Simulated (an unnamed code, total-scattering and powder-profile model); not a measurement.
**Cell from a noisy scan: V2NiS3**

Simulated profile: kinematic lines, pseudo-Voigt shape with a Gaussian part from the instrument and a Lorentzian part 0.9λ/(D cos θ) + 4ε tan θ from the sample; no absorption or asymmetry.

Set-up: Co Kα1+Kα2 X-rays, λ = 1.789 Å (Kα1); 5° to 70° in steps of 0.01°; instrument width H² = U tan²θ + V tan θ + W with U = 0.00332, V = -0.00305, W = 0.00888 deg²; strongest peak 30000 counts, Poisson noise, background 2 % of it at low angle. The phase is pure V2NiS3. The structure is made up (other elements in a known structure type) and was relaxed with DFT (PBE) in that symmetry; it need not be stable. Peaks picked from the smoothed scan:

| 2θ (°) | height | FWHM (°) |
| --- | --- | --- |
| 11.644 | 8.8 | 0.099 |
| 34.957 | 0.6 | 0.152 |
| 35.419 | 3.3 | 0.150 |
| 36.974 | 9.8 | 0.146 |
| 42.498 | 100.0 | 0.157 |
| 47.854 | 0.5 | 0.206 |
| 50.604 | 1.6 | 0.189 |
| 60.611 | 26.7 | 0.112 |
| 60.751 | 13.8 | 0.050 |
| 62.705 | 24.5 | 0.116 |
| 62.850 | 12.9 | 0.052 |

Picked widths are read at half the prominence, so those of peaks with close neighbours or at the end of the range are artefacts. Some picked peaks are Kα2 partners.

**Task.** Index the well-separated peaks and refine the cell.

On hexagonal axes (1/d² = 4(h² + hk + k²)/(3a²) + l²/c²) the peaks free of neighbours at other d are 11.644° = 001, 35.419° = 003, 36.974° = 101, 42.498° = 012, 60.611° = 104, 62.705° = 110. Least squares on the picked positions gives a = 3.4384 Å, c = 8.8231 Å, r.m.s. 0.0053° in 2θ. The other picked peaks are weak, overlap or lie at the end of the range, and are left out of the fit. Where Kα1 and Kα2 aren't resolved the maximum lies above the Kα1 position, which biases the cell low.

The simulation used a = 3.4385 Å, c = 8.8248 Å in P-3m1, with microstrain 0.0002; 10 lines above 0.2 % of the strongest lie in the range and 11 maxima were picked. The fitted edges miss the true ones by up to 0.0017 Å.

In the true structure no condition holds for general hkl: the lattice is primitive. The space group sets no further condition on zones or rows. Absences alone leave P3, P-3, P312, P321, P3m1, P31m, P-31m, P-3m1, P6, P-6, P6/m, P622, P6mm, P-6m2, P-62m and P6/mmm; intensities must choose among them.

Measured cost: 57 s on 4 threads of Arm Neoverse V1, shared host (unnamed code, cell relaxation, PBE, spin-polarised, V2NiS3, 6 atoms, k-mesh 8×8×3, cutoff 420 eV).

[A formula made up here can match a known compound.]
